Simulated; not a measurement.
Computed results, one entry a study.

### Gaps and forces of random alloy of the zinc-blende GaP-GaAs line, x = 0.375 (64 atoms) up the ladder of functionals

The cell holds 64 atoms: 32 Ga, 20 P and 12 As. Its edges and angles: a = 11.200 Å, b = 11.200 Å, c = 11.200 Å, α = 90.0°, β = 90.0°, γ = 90.0°. It derives from GaP (zinc-blende GaP-GaAs) and GaAs, repeated 2×2×2. zinc-blende GaP-GaAs: 64 atoms, 12 of 32 P sites given to As at random, cell and internal coordinates interpolated linearly between the end members (Vegard's rule); not relaxed, displaced by a Gaussian of 0.02 A. Lattice constants are starting values near those of PBE.

* method: Kohn-Sham DFT, PBE, PAW (set soft_2), plane waves (and 6 further levels or steps)
* program: unnamed code
* settings of one run: cutoff 420 eV, 1×1×1 k-mesh, fixed occupations, threads 4, repeats 1×1×1, PAW set soft 2
* cost: 7 runs, 15 min in all on 4 threads of INTEL XEON PLATINUM 8581C at 2.10GHz (Emerald Rapids), shared host (the runs of this entry)
* notes: One k-point samples the zone, so gaps and level spacings can miss the band edges. The geometry was built by rule, was displaced at random and isn’t relaxed at this level: its force components are 0.35 eV/Å r.m.s. The host structure and its lattice constant were typed by rule, without a check against the phase diagram. Only the Γ point is sampled, in a cell whose shortest periodic width is 11 Å.
* free energy per atom: -3038.4802 eV/atom
* density: 4.432 g/cm³
* pressure: 0.2294 GPa
* r.m.s. force component: 0.3538 eV/Å
* spacing of highest filled and lowest empty level: 0.9645 eV
* wall time of the 7 DFT runs: 15 min

In order of size, the gap is 0.735 eV (LDA), 0.885 eV (PBEsol), 0.965 eV (PBE), 1.47 eV (r2SCAN), 1.93 eV (HSE06), 2.12 eV (B3LYP) and 2.61 eV (PBE0). Among the changes of functional, dispersion, potentials or spin set against this reference, functional LDA moves the forces most, by 34 meV/Å r.m.s. (9.5 %).

[Hosts, paths, dates, database ids (printed as entryN), source tags and the programs' standing remarks are cut or masked in the printed files.]
